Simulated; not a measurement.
# Electron–phonon scattering in NiGeW in the AlB2 type

Wanted: the electron–phonon coupling λ, α²F(ω) and the phonon-limited resistivity of NiGeW in the AlB2 type, on meshes from cheap to dear.

Calculated with an electronic-structure code; DFT PBE, scalar-relativistic, plane waves, PAW; PAW set soft_1.

The structure was built from a prototype and need not be the compound's stable phase.

### 1. The structure

It takes space group P-6m2 (No. 187, hexagonal). Conventional cell: a = 3.784 Å, b = 3.784 Å, c = 3.974 Å, α = 90.00°, β = 90.00°, γ = 120.00°. Nearest to W lie 6 Ge at 2.95 Å and 6 Ni at 2.95 Å. Nearest to Ge lie 3 Ni at 2.18 Å and 6 W at 2.95 Å. Nearest to Ni lie 3 Ge at 2.18 Å and 6 W at 2.95 Å. Farther neighbours are not listed.

### 2. Rough relaxation

The start is far from rest, so a relaxation with loose thresholds does the first part.

Input file input.yaml:

```yaml
crystal:
  lattice:
    - [3.7843, 0.0, 0.0]
    - [-1.89215, 3.2773, 0.0]
    - [0.0, 0.0, 3.97352]
  atoms:
    - { symbol: W, position: [0.0, 0.0, 0.0] }
    - { symbol: Ge, position: [0.33333333, 0.66666667, 0.5] }
    - { symbol: Ni, position: [0.66666667, 0.33333333, 0.5] }
kpoints:
  mp_grid: { grid: [6, 6, 6] }
hamiltonian:
  xc: pbe
  pseudopotentials: { kind: paw, paw: { folder: soft_1 } }
scf:
  occupations: { method: gaussian, width: 0.1 }
output:
  forces: true
  stress: true
  eigenvalues: true
relax:
  adjacent_minimum: "off"
  f_tol: 0.05
  max_steps: 80
  cell: { stress_tol: 0.5 }
```

Run with:

```console
$ dft run input.yaml --threads 4 --pin off --max-ram 12288MiB --backend cpu --events-out ev --progress --plain --runs-dir out
```

Numbers of over 12 decimals in the logs are rounded to 6 here.

Output:

```text
The last accepted step is kept in <dir> (removed where the run ends without a failure and the disk answers)
Engine: dft, x86_64-unknown-linux-gnu
Pseudopotentials: kind: paw
Pseudopotential: W, paw, valence charge 14, recommended cutoff 420 eV (normal), soft_1/W.paw
Pseudopotential: Ge, paw, valence charge 14, recommended cutoff 420 eV (normal), soft_1/Ge.paw
Pseudopotential: Ni, paw, valence charge 18, recommended cutoff 420 eV (normal), soft_1/Ni.paw
Functional definition: PBE
  parameter kappa = 0.804
  parameter beta = 0.066725
  exchange = pbe_x(kappa = kappa, mu = beta*pi^2/3)
  correlation = pbe_c(beta = beta)
Crystal: 3 atoms, lattice volume = 49.281 Å³
Basis set: ecut = 420 eV, 961 PW (Γ), exchange–correlation on 54×54×54 points (8 copies of the dense FFT grid, shifted against one another)
Bands: 28, of which v1, the nominal top of the filled ones, is band 23 counted from 1 (22 counted from 0)
Symmetry: 12 space group operations
Space group: P-6m2 (ITA 187), of the structure as read, at distance tolerance 3.7e-5 Å
k-points: 28 of 216 (time reversal used)
Non-local potential: W, projectors of the file, l = 0: 3, l = 1: 2, l = 2: 2, l = 3: 1
Non-local potential: Ge, projectors of the file, l = 0: 2, l = 1: 2, l = 2: 3, l = 3: 1
Non-local potential: Ni, projectors of the file, l = 0: 3, l = 1: 2, l = 2: 3, l = 3: 1
PAW form: soft (Blöchl's): semilocal exchange-correlation on the pseudo side does not see the compensation charge
PAW one-centre angular grid: W, 590 points (default); XC on 64 Gauss nodes
PAW one-centre angular grid: Ge, 590 points (default); XC on 64 Gauss nodes
PAW one-centre angular grid: Ni, 590 points (default); XC on 64 Gauss nodes
Initial density: superposition of atomic densities (chi_scale 0.1, normalization cell, long waves kept (reshape's long-wave potential 0.00 eV rms))
Initial wavefunctions: pseudopotential atomic-orbital guess
Functional: x = pbe(κ = 0.804, μ = 0.219515), c = pbe(β = 0.066725)
SCF iter   1: F=—  HF=-20525.776962 eV  |F-HF|=—  |Δ(HF+E_count)|=         —  Δρ=2.59e-1  dr2=4.22e1  ethr=3.10e-3  ⟨swp⟩=5.2  Hψ=2868  notcnv=0
preconditioner: auto → Kerker (q_TF=auto, 2.697 Å⁻¹)  [metal: Δε(μ)=0.085 eV  Ē_g=14.686 eV  σ=0.100 eV  W_gap=0.43  n_scr=20 (ndim 8)  ℏωp=29.0 eV  f_vac=0.000  D(μ)=1.10/eV (n_scr^D=8)]
SCF iter   2: F=—  HF=-20523.648076 eV  |F-HF|=—  |Δ(HF+E_count)|=    2.13e0  Δρ=4.27e-1  dr2=5.62e1  ethr=3.10e-3  ⟨swp⟩=4.0  Hψ=2125  notcnv=0  defer=24
preconditioner: auto → Resta (q_TF=auto, 2.697 Å⁻¹)  ε∞=6.1  [insulator: Δε(μ)=0.305 eV  Ē_g=12.791 eV  σ=0.100 eV  W_gap=0.96  n_scr=20 (ndim 8)  ℏωp=29.0 eV  f_vac=0.000  D(μ)=0.06/eV (n_scr^D=0)  ε∞_Penn≈6.1]
SCF iter   3: F=—  HF=-20519.836270 eV  |F-HF|=—  |Δ(HF+E_count)|=    3.81e0  Δρ=7.23e-2  dr2=2.96e0  ethr=3.10e-3  ⟨swp⟩=3.3  Hψ=1882  notcnv=0  defer=14
SCF iter   4: F=—  HF=-20520.392974 eV  |F-HF|=—  |Δ(HF+E_count)|=   5.57e-1  Δρ=2.87e-1  dr2=3.41e1  ethr=3.10e-3  ⟨swp⟩=3.1  Hψ=1460  notcnv=0  defer=14  recentre
SCF iter   5: F=—  HF=-20519.028684 eV  |F-HF|=—  |Δ(HF+E_count)|=    1.36e0  Δρ=5.78e-2  dr2=1.52e0  ethr=3.10e-3  ⟨swp⟩=2.5  Hψ=1635  notcnv=0  defer=12
SCF iter   6: F=—  HF=-20519.282489 eV  |F-HF|=—  |Δ(HF+E_count)|=   2.54e-1  Δρ=1.10e-1  dr2=5.87e0  ethr=3.10e-3  ⟨swp⟩=2.1  Hψ=1002  notcnv=0  defer=10  recentre
SCF iter   7: F=—  HF=-20518.960139 eV  |F-HF|=—  |Δ(HF+E_count)|=   3.22e-1  Δρ=8.35e-3  dr2=4.08e-2  ethr=3.10e-3  ⟨swp⟩=2.0  Hψ=1070  notcnv=0  defer=8
SCF iter   8: F=—  HF=-20518.961415 eV  |F-HF|=—  |Δ(HF+E_count)|=   1.28e-3  Δρ=1.11e-2  dr2=6.24e-2  ethr=8.86e-5  ⟨swp⟩=1.7  Hψ=927  notcnv=0  defer=7
SCF iter   9: F=—  HF=-20518.957285 eV  |F-HF|=—  |Δ(HF+E_count)|=   4.13e-3  Δρ=1.72e-3  dr2=1.69e-3  ethr=8.86e-5  ⟨swp⟩=1.2  Hψ=783  notcnv=0  defer=7
SCF iter  10: F=—  HF=-20518.957191 eV  |F-HF|=—  |Δ(HF+E_count)|=   9.34e-5  Δρ=2.78e-4  dr2=4.08e-5  ethr=3.66e-6  ⟨swp⟩=1.1  Hψ=788  notcnv=0  defer=7
SCF iter  11: F=—  HF=-20518.957201 eV  |F-HF|=—  |Δ(HF+E_count)|=   9.29e-6  Δρ=1.95e-5  dr2=1.46e-7  ethr=8.88e-8  ⟨swp⟩=2.0  Hψ=979  notcnv=0  defer=7
SCF iter  12: F=-20518.957201 eV  HF=-20518.957201 eV  |F-HF|=9.92e-8  |Δ(HF+E_count)|=   6.07e-8  Δρ=1.22e-5  dr2=6.15e-8  ethr=2.17e-10  ⟨swp⟩=6.4  Hψ=3491  notcnv=0
SCF 1 converged in 12 iterations: F = -20518.957201 eV  dr2 = 6.15e-8
  greatest PAW one-centre occupation: 1.000 electrons in one spin orbital (limit 2), on the Ni atom at site 2 (counted from 0), in its partial waves of l = 1
relax step   1: F+E_penalty+E_count = -20518.95720061 eV  Δ(F+E_penalty+E_count) = +0.000e0 eV  max|allowed force component| = 6.168e-17 eV/Å  Δτ_max = 0.0000 Å  P = -15.715 GPa  Ω = 49.281 Å³  (12 SCF iters, dr2 threshold 1.00e-7 eV, accepted)
Crystal: 3 atoms, lattice volume = 46.259 Å³
Basis set: ecut = 420 eV, 889 PW (Γ), exchange–correlation on 54×54×54 points (8 copies of the dense FFT grid, shifted against one another)
Initial density: handed on by an earlier stage of this run
Initial wavefunctions: those handed on with the density
iter 1 solved again at ethr=2.66e-4 eV; its pass at ethr=3.10e-3 eV (dr2=1.22e-1 eV) is discarded
SCF iter   1: F=—  HF=-20519.412605 eV  |F-HF|=—  |Δ(HF+E_count)|=         —  Δρ=1.38e-2  dr2=1.23e-1  ethr=2.66e-4  ⟨swp⟩=1.0  Hψ=4540  notcnv=0
preconditioner: auto → Resta (q_TF=auto, 2.726 Å⁻¹)  ε∞=6.3  [insulator: Δε(μ)=0.142 eV  Ē_g=13.021 eV  σ=0.100 eV  W_gap=0.56  n_scr=20 (ndim 8)  ℏωp=29.9 eV  f_vac=0.000  D(μ)=0.50/eV (n_scr^D=0)  ε∞_Penn≈6.3]
SCF iter   2: F=—  HF=-20519.403697 eV  |F-HF|=—  |Δ(HF+E_count)|=   8.91e-3  Δρ=5.86e-3  dr2=2.85e-2  ethr=2.66e-4  ⟨swp⟩=1.5  Hψ=802  notcnv=0
preconditioner: auto → Kerker (q_TF=auto, 2.726 Å⁻¹)  [metal: Δε(μ)=0.050 eV  Ē_g=12.988 eV  σ=0.100 eV  W_gap=0.27  n_scr=20 (ndim 8)  ℏωp=29.9 eV  f_vac=0.000  D(μ)=0.51/eV (n_scr^D=0)]
SCF iter   3: F=—  HF=-20519.400487 eV  |F-HF|=—  |Δ(HF+E_count)|=   3.21e-3  Δρ=1.87e-3  dr2=1.65e-3  ethr=6.20e-5  ⟨swp⟩=1.9  Hψ=826  notcnv=0
SCF iter   4: F=—  HF=-20519.400307 eV  |F-HF|=—  |Δ(HF+E_count)|=   1.79e-4  Δρ=5.95e-4  dr2=1.13e-4  ethr=3.60e-6  ⟨swp⟩=2.0  Hψ=1192  notcnv=0
SCF iter   5: F=—  HF=-20519.400304 eV  |F-HF|=—  |Δ(HF+E_count)|=   2.80e-6  Δρ=1.83e-4  dr2=2.21e-5  ethr=2.45e-7  ⟨swp⟩=2.1  Hψ=1237  notcnv=0
SCF iter   6: F=—  HF=-20519.400303 eV  |F-HF|=—  |Δ(HF+E_count)|=   1.68e-6  Δρ=6.67e-5  dr2=2.61e-6  ethr=4.80e-8  ⟨swp⟩=2.0  Hψ=964  notcnv=0
SCF iter   7: F=—  HF=-20519.400302 eV  |F-HF|=—  |Δ(HF+E_count)|=   5.63e-7  Δρ=3.38e-5  dr2=5.22e-7  ethr=5.67e-9  ⟨swp⟩=2.0  Hψ=1181  notcnv=0
[...]
SCF iter   6: F=—  HF=-20519.708762 eV  |F-HF|=—  |Δ(HF+E_count)|=   6.42e-6  Δρ=1.26e-4  dr2=1.01e-5  ethr=1.13e-7  ⟨swp⟩=1.0  Hψ=799  notcnv=0
SCF iter   7: F=—  HF=-20519.708760 eV  |F-HF|=—  |Δ(HF+E_count)|=   1.56e-6  Δρ=4.03e-5  dr2=7.68e-7  ethr=2.19e-8  ⟨swp⟩=2.0  Hψ=1211  notcnv=0
SCF iter   8: F=-20519.708760 eV  HF=-20519.708760 eV  |F-HF|=1.21e-8  |Δ(HF+E_count)|=   4.61e-7  Δρ=8.22e-6  dr2=3.66e-8  ethr=6.52e-10  ⟨swp⟩=7.1  Hψ=4018  notcnv=0
SCF 3 converged in 8 iterations: F = -20519.708760 eV  dr2 = 3.66e-8
relax step   3: F+E_penalty+E_count = -20519.70875980 eV  Δ(F+E_penalty+E_count) = -3.085e-1 eV  max|allowed force component| = 3.701e-16 eV/Å  Δτ_max = 0.0000 Å  P = -2.938 GPa  Ω = 43.943 Å³  energy of the carried Pulay correction = +2.658e-3 eV  (8 SCF iters, dr2 threshold 3.00e-7 eV, accepted)
[... from here on, the SCF cycles and remarks between the steps are left out ...]
relax step   4: F+E_penalty+E_count = -20519.93046761 eV  Δ(F+E_penalty+E_count) = -2.217e-1 eV  max|allowed force component| = 1.974e-16 eV/Å  Δτ_max = 0.0000 Å  P = +0.964 GPa  Ω = 42.480 Å³  energy of the carried Pulay correction = +3.429e-3 eV  (6 SCF iters, dr2 threshold 3.00e-7 eV, accepted)
relax step   5: F+E_penalty+E_count = -20520.06657131 eV  Δ(F+E_penalty+E_count) = -1.361e-1 eV  max|allowed force component| = 9.869e-17 eV/Å  Δτ_max = 0.0000 Å  P = +1.239 GPa  Ω = 41.855 Å³  energy of the carried Pulay correction = +3.752e-3 eV  (8 SCF iters, dr2 threshold 3.00e-7 eV, accepted)
relax step   6: F+E_penalty+E_count = -20520.12279031 eV  Δ(F+E_penalty+E_count) = -5.622e-2 eV  max|allowed force component| = 1.419e-16 eV/Å  Δτ_max = 0.0000 Å  P = +0.982 GPa  Ω = 41.617 Å³  energy of the carried Pulay correction = +3.869e-3 eV  (7 SCF iters, dr2 threshold 3.00e-7 eV, accepted)
relax step   7: F+E_penalty+E_count = -20520.32871120 eV  Δ(F+E_penalty+E_count) = -2.059e-1 eV  max|allowed force component| = 9.252e-17 eV/Å  Δτ_max = 0.0000 Å  P = +0.910 GPa  Ω = 41.131 Å³  energy of the carried Pulay correction = +4.118e-3 eV  (6 SCF iters, dr2 threshold 3.00e-7 eV, accepted)
relax step   8: F+E_penalty+E_count = -20520.32945717 eV  Δ(F+E_penalty+E_count) = -7.460e-4 eV  max|allowed force component| = 5.705e-17 eV/Å  Δτ_max = 0.0000 Å  P = +5.026 GPa  Ω = 40.313 Å³  energy of the carried Pulay correction = +4.563e-3 eV  (6 SCF iters, dr2 threshold 3.00e-7 eV, accepted)
relax step   9: F+E_penalty+E_count = -20520.37834576 eV  Δ(F+E_penalty+E_count) = -4.889e-2 eV  max|allowed force component| = 7.710e-17 eV/Å  Δτ_max = 0.0000 Å  P = -1.091 GPa  Ω = 41.376 Å³  energy of the carried Pulay correction = +3.967e-3 eV  (7 SCF iters, dr2 threshold 3.00e-7 eV, accepted)
relax step  10: F+E_penalty+E_count = -20520.38004161 eV  Δ(F+E_penalty+E_count) = -1.696e-3 eV  max|allowed force component| = 5.551e-17 eV/Å  Δτ_max = 0.0000 Å  P = -0.016 GPa  Ω = 41.168 Å³  energy of the carried Pulay correction = +4.083e-3 eV  (6 SCF iters, dr2 threshold 3.00e-7 eV, accepted)
Basis set: ecut = 420 eV, 801 PW (Γ), exchange–correlation on 60×60×40 points (8 copies of the dense FFT grid, shifted against one another)
Initial wavefunctions: pseudopotential atomic-orbital guess (no wavefunctions were taken with the density)
iter 1 solved again at ethr=5.76e-8 eV; its pass at ethr=3.10e-3 eV (dr2=2.65e-5 eV) is discarded
SCF iter   1: F=—  HF=-20520.383327 eV  |F-HF|=—  |Δ(HF+E_count)|=         —  Δρ=1.39e-3  dr2=4.18e-5  ethr=5.76e-8  ⟨swp⟩=3.0  Hψ=5089  notcnv=0
preconditioner: auto → none  [insulator: Δε(μ)=0.135 eV  Ē_g=13.648 eV  σ=0.100 eV  W_gap=0.62  n_scr=8 (ndim 8)  ℏωp=31.7 eV  f_vac=0.000  D(μ)=1.42/eV (n_scr^D=8)  ε∞_Penn≈6.4]
SCF iter   2: F=—  HF=-20520.384111 eV  |F-HF|=—  |Δ(HF+E_count)|=   7.85e-4  Δρ=7.49e-4  dr2=2.42e-5  ethr=5.76e-8  ⟨swp⟩=2.1  Hψ=1426  notcnv=0
SCF iter   3: F=—  HF=-20520.384378 eV  |F-HF|=—  |Δ(HF+E_count)|=   2.66e-4  Δρ=1.79e-4  dr2=6.92e-6  ethr=5.26e-8  ⟨swp⟩=2.0  Hψ=1385  notcnv=0
SCF iter   4: F=—  HF=-20520.384369 eV  |F-HF|=—  |Δ(HF+E_count)|=   8.64e-6  Δρ=1.72e-5  dr2=2.25e-8  ethr=1.51e-8  ⟨swp⟩=2.1  Hψ=1240  notcnv=0
SCF iter   5: F=—  HF=-20520.384367 eV  |F-HF|=—  |Δ(HF+E_count)|=   2.26e-6  Δρ=3.03e-6  dr2=1.35e-9  ethr=4.88e-11  ⟨swp⟩=2.0  Hψ=1400  notcnv=0
SCF iter   6: F=-20520.384367 eV  HF=-20520.384367 eV  |F-HF|=1.38e-10  |Δ(HF+E_count)|=   2.02e-9  Δρ=7.92e-7  dr2=1.35e-10  ethr=2.93e-12  ⟨swp⟩=2.2  Hψ=2709  notcnv=0
SCF 11 converged in 6 iterations: F = -20520.384367 eV  dr2 = 1.35e-10
relax step  11: F+E_penalty+E_count = -20520.38436673 eV  Δ(F+E_penalty+E_count) = -4.325e-3 eV  max|allowed force component| = 7.710e-17 eV/Å  Δτ_max = 0.0000 Å  P = +0.199 GPa  Ω = 41.168 Å³  stress off target by 4.69e-1 GPa  SCF on the basis re-selected at this cell (its energy is not comparable with the rows above)  (6 SCF iters)
basis re-selected at this cell: Δ(F+E_penalty+E_count) = -4.325e-3 eV, ΔP = +0.215 GPa vs the last step (what re-selecting the basis moved, of the pressure what is left beyond the Pulay correction that the steps carried, after the strain that the cell walked since its last selection, with what the two solves' SCF thresholds leave and, on support functions, any second-order correction that the steps lacked; it is no measure of the basis error at this ecutwfc). The dense FFT grid was sized anew with the basis: this SCF ran on 30×30×20 points, the steps before it on 27×27×27, so part of this shift can come from that change (see relax.cell in the input reference). [rest of the remark cut]
SCF converged after 6 iterations
Free energy (F): -20520.384367 eV
Harris-Foulkes:  -20520.384367 eV  (|F-HF|=1.38e-10)
Internal energy: -20520.377291 eV  (E = F + TS)
E sigma→0 (E₀):  -20520.380829 eV
Entropy (-TS):   -0.007075 eV (-2.358 meV/atom)
Fermi energy:    19.009076 eV
--- Per-component energies (eV) ---
  E_band       = -418.383922
  E_kinetic    = 857.813801
  E_local      = -5367.323147  (includes V_loc(G=0)·N_el)
  E_nonlocal   = 76.429235
  E_hartree    = 2757.602122
  E_xc         = -453.082720
  E_vxc        = -443.518336  (∫ρ·V_xc dr)
  E_paw        = -12250.334292  (= ΣΔE_a)
  E_vpaw       = -1056.990117  (= ΣTr[D̂ρ^β])
  E_aug_tail   = 0.001141  (compensation charges beyond the density's cutoff)
  E_ewald      = -6141.483431
  E_smearing   = -0.007075  (= −TS)
  E_closure    = -0.000000  (closes the sum)
  Σ components = -20520.384367   (vs F -20520.384367, Δ=0.00e0)
--- Forces (eV/Å), atoms counted from 1 ---
  atom   1  W      0.00000000    -0.00000000     0.00000000
  atom   2  Ge     0.00000000    -0.00000000     0.00000000
  atom   3  Ni     0.00000000     0.00000000     0.00000000
  max |Σ_I F_I| component: 1.90e-16 eV/Å
--- Stress (GPa, compression-positive) ---
        0.469464       0.000000       0.000000
        0.000000       0.469464       0.000000
        0.000000       0.000000      -0.340784
  P = ⅓ Tr σ = 0.1994 GPa (1.994 kbar)
--- Band table (eV; the first three rows and the last of 28) ---
  k-point 0: bands = [... 19 lower, 16.7057, 17.2207, 17.2207, 20.2423, 20.8628, 20.8628, 22.4130, 22.4130, ... 1 higher]
  k-point 1: bands = [... 19 lower, 17.1557, 17.4422, 17.4422, 19.5174, 19.5174, 20.3268, 21.6854, 24.2312, ... 1 higher]
  k-point 2: bands = [... 19 lower, 18.0140, 18.0140, 18.2553, 18.8974, 18.8974, 20.8045, 21.6597, 22.9102, ... 1 higher]
  k-point 27: bands = [... 19 lower, 16.7807, 16.9163, 17.2932, 18.2952, 20.2622, 20.7947, 21.0439, 21.6142, ... 1 higher]
--- Relaxed structure (10 steps of the walk, 10 accepted, 1 SCFs on fresh bases) ---
  F+E_penalty+E_count = -20520.38436673 eV   max|allowed force component| = 7.710e-17 eV/Å   (the final SCF, on the basis selected at the relaxed cell)
  cell:  # Å, volume = 41.1682 Å³
    - [4.128080, 0, 0.0]
    - [-2.064040, 3.575022, 0.0]
    - [0.0, 0.0, 2.789555]
  atoms:
    - { symbol: W, position: [0, 0, 0.0] }
    - { symbol: Ge, position: [0.333333, 0.666667, 0.500000] }
    - { symbol: Ni, position: [0.666667, 0.333333, 0.500000] }
```

Wall time 9.6 s (4 threads of AMD EPYC 9R14 (Zen 4), shared host); peak memory 0.48 GiB.

This run has no spin polarisation, although Ni can carry a moment.

Relaxation path:

```
step  energy less that of the first step (eV)  largest force component (eV/Å)  pressure (GPa)  volume (Å³)
   1                                   0.0000                          0.0000          -15.72        49.28
   2                                  -0.4431                          0.0000           -9.28        46.26
   3                                  -0.7516                          0.0000           -2.94        43.94
   4                                  -0.9733                          0.0000            0.96        42.48
   5                                  -1.1094                          0.0000            1.24        41.86
   6                                  -1.1656                          0.0000            0.98        41.62
   7                                  -1.3715                          0.0000            0.91        41.13
   8                                  -1.3723                          0.0000            5.03        40.31
   9                                  -1.4211                          0.0000           -1.09        41.38
  10                                  -1.4228                          0.0000           -0.02        41.17
 11*                                  -1.4272                          0.0000            0.20        41.17
```

Relaxation steps marked * repeat the geometry before them on a plane-wave basis chosen anew for their cell, so energy and pressure can jump there.

The run keeps the 12 symmetry operations that it works with, so distortions that break them were not tested.

```
     cell as run  before  after   change
           a (Å)   3.784  4.128   +9.1 %
           b (Å)   3.784  4.128   +9.1 %
           c (Å)   3.974  2.790  -29.8 %
volume (Å³/atom)   16.43  13.72  -16.5 %
```

The relaxed structure:

```cif
data_structure
_symmetry_space_group_name_H-M 'P 1'
_symmetry_Int_Tables_number 1
_cell_length_a 4.1281
_cell_length_b 4.1281
_cell_length_c 2.7896
_cell_angle_alpha 90.000
_cell_angle_beta 90.000
_cell_angle_gamma 120.000
_cell_volume 41.17
loop_
_atom_site_label
_atom_site_type_symbol
_atom_site_fract_x
_atom_site_fract_y
_atom_site_fract_z
_atom_site_occupancy
W1 W 0.00000 0.00000 0.00000 1
Ge2 Ge 0.33333 0.66667 0.50000 1
Ni3 Ni 0.66667 0.33333 0.50000 1
```

This step gave:

* pressure: 0.1994 GPa
* volume per atom: 13.72 Å³/atom
* metallic on mesh: yes
* gap on the k-mesh: 0 eV

The largest force is now zero by symmetry and the largest stress component 0.47 GPa.

### 3. Relaxing cell and atoms

Lattice constant and positions set the bands and the force constants, so the cell is relaxed first.

input.yaml, the sections that differ from step 2:

```yaml
crystal:
  lattice:
    - [4.1280802945, 0.0, 0.0]
    - [-2.0640401472, 3.5750224039, 0.0]
    - [0.0, 0.0, 2.7895545966]
  atoms:
    - { symbol: W, position: [0.0, 0.0, 0.0] }
    - { symbol: Ge, position: [0.3333333333, 0.6666666667, 0.5] }
    - { symbol: Ni, position: [0.6666666667, 0.3333333333, 0.5] }
kpoints:
  mp_grid: { grid: [9, 9, 10] }
relax:
  adjacent_minimum: "off"
  f_tol: 0.005
  max_steps: 80
  cell: { stress_tol: 0.05 }
# hamiltonian, scf, output: as in step 2
```

Output:

```text
[the first part of the log is left out]
  E_vxc        = -443.413408  (∫ρ·V_xc dr)
  E_paw        = -12250.437880  (= ΣΔE_a)
  E_vpaw       = -1057.176103  (= ΣTr[D̂ρ^β])
  E_aug_tail   = 0.001156  (compensation charges beyond the density's cutoff)
  E_ewald      = -6139.928981
  E_smearing   = -0.010900  (= −TS)
  E_closure    = -0.000000  (closes the sum)
  Σ components = -20520.367470   (vs F -20520.367470, Δ=0.00e0)
[...]
--- Stress (GPa, compression-positive) ---
       -0.000727      -0.000000       0.000000
       -0.000000      -0.000727       0.000000
        0.000000       0.000000      -0.002697
  P = ⅓ Tr σ = -0.0014 GPa (-0.014 kbar)
--- Band table (eV; the first three rows and the last of 72) ---
[...]
--- Relaxed structure (4 steps of the walk, 4 accepted, 1 SCFs on fresh bases) ---
[...]
cell:  # Å, volume = 41.2444 Å³
    - [4.143786, -2.8977313415578997e-11, 0.0]
    - [-2.071893, 3.588624, 0.0]
    - [0.0, 0.0, 2.773572]
  atoms:
    - { symbol: W, position: [0, 0, 0.0] }
    - { symbol: Ge, position: [0.333333, 0.666667, 0.5] }
    - { symbol: Ni, position: [0.666667, 0.333333, 0.5] }
```

Run time: 6.8 s. Hardware: 4 threads; peak memory 0.53 GiB.

Relaxation path:

```
step  energy less that of the first step (eV)  largest force component (eV/Å)  pressure (GPa)  volume (Å³)
   1                                   0.0000                          0.0000            0.42        41.17
   2                                  -0.0018                          0.0000            0.58        41.14
   3                                  -0.0018                          0.0000           -0.36        41.31
   4                                  -0.0019                          0.0000            0.00        41.24
   5                                  -0.0020                          0.0000            0.00        41.24
```

The log counts 1 steps on a newly chosen plane-wave basis, not all of them marked here; energy and pressure can jump at such steps.

```
conventional cell, symmetrised  before  after  change
                         a (Å)   4.128  4.144  +0.4 %
                         b (Å)   4.128  4.144  +0.4 %
                         c (Å)   2.790  2.774  -0.6 %
              volume (Å³/atom)   13.72  13.75  +0.2 %
```

Final coordinates:

```xyz
3
Lattice="4.1438 0.0000 0.0000 -2.0719 3.5886 0.0000 0.0000 0.0000 2.7736" Properties=species:S:1:pos:R:3 pbc="T T T"
W     0.0000    0.0000    0.0000
Ge    0.0000    2.3924    1.3868
Ni    2.0719    1.1962    1.3868
```

This step gave:

```
pressure        : -0.001384 GPa
volume per atom : 13.75 Å³/atom
```

The largest force is now zero by symmetry and the largest stress component 0.0027 GPa.

[end of part 1 of 4]

[Logs are printed without paths, hosts, clocks, repeated set-up lines and the standing remarks that a program may print on its own settings, such as how far it seeks lower states.]

[Hosts, paths, dates, database ids (printed as entryN), source tags and the programs' standing remarks are cut or masked in the printed files.]
